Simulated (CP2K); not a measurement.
Consider 2-mercaptothiophene at its PBE geometry (Å).

```xyz
10

S     2.7057   -0.0959   -0.1295
C     0.9550    0.0424   -0.0374
C     0.0597   -1.0079   -0.0996
C    -1.2944   -0.5775    0.0016
C    -1.4180    0.7844    0.1381
S     0.1267    1.5509    0.1449
H     2.9689    1.2232   -0.0120
H     0.3629   -2.0462   -0.2146
H    -2.1465   -1.2533   -0.0273
H    -2.3199    1.3798    0.2359
```

Method: CP2K XAS_TDP, all-electron GAPW, PBEh(45%), aug-cc-pVDZ, TDA, GW2X-corrected core level, ZORA, spin–orbit coupling.

Predict the bright core excitations at the S L₂,₃ edge.

Leading lines: S1 168.29 eV and S6 169.13 eV. The leading line of an atom is its first one with 35 % of the strongest within 2.5 eV of its lowest line over the strength cut. Core ionisation energies at this level: S1 171.37/171.47/172.53 and S6 171.22/171.31/172.36 eV; the 2p½ level lies 1.11 eV above the 2p3/2 pair.

The first six lines of each atom computed with a strength over 0.0003:

| atom | energy (eV) | states | strength, one atom | above the computed threshold |
| --- | --- | --- | --- | --- |
| S1 (bonded to C and H) | 166.98 | 1 | 0.0016 |  |
|  | 167.23 | 1 | 0.0015 |  |
|  | 168.05 | 1 | 0.0010 |  |
|  | 168.17 | 1 | 0.0008 |  |
|  | 168.20 | 1 | 0.0010 |  |
|  | 168.29 | 1 | 0.0027 |  |
| S6 (bonded to 2 C) | 167.09 | 2 | 0.0018 |  |
|  | 167.23 | 1 | 0.0007 |  |
|  | 167.46 | 2 | 0.0004 |  |
|  | 167.64 | 1 | 0.0011 |  |
|  | 168.18 | 1 | 0.0015 |  |
|  | 168.37 | 1 | 0.0014 |  |

Lines are vertical, at one geometry, with no vibrational structure. GW2X ionisation energies and lines can be off by 1 to 2 eV either way, and a good line position may hide errors that cancel. Rydberg lines, and the discretised continuum above threshold, depend on the basis and the box.

Measured cost: 38 s on 2 threads of Arm Neoverse V2, shared host (CP2K, core-level spectrum, PBEh(45%), all-electron, C4H4S2, 10 atoms, basis aug-cc-pVDZ).

[Banner, clock and machine lines of the logs are left out without a mark of their own.]

[Logs are printed without paths, hosts, clocks, repeated set-up lines and the standing remarks that a program may print on its own settings, such as how far it seeks lower states.]

[Hosts, paths, dates, database ids (printed as entryN), source tags and the programs' standing remarks are cut or masked in the printed files.]
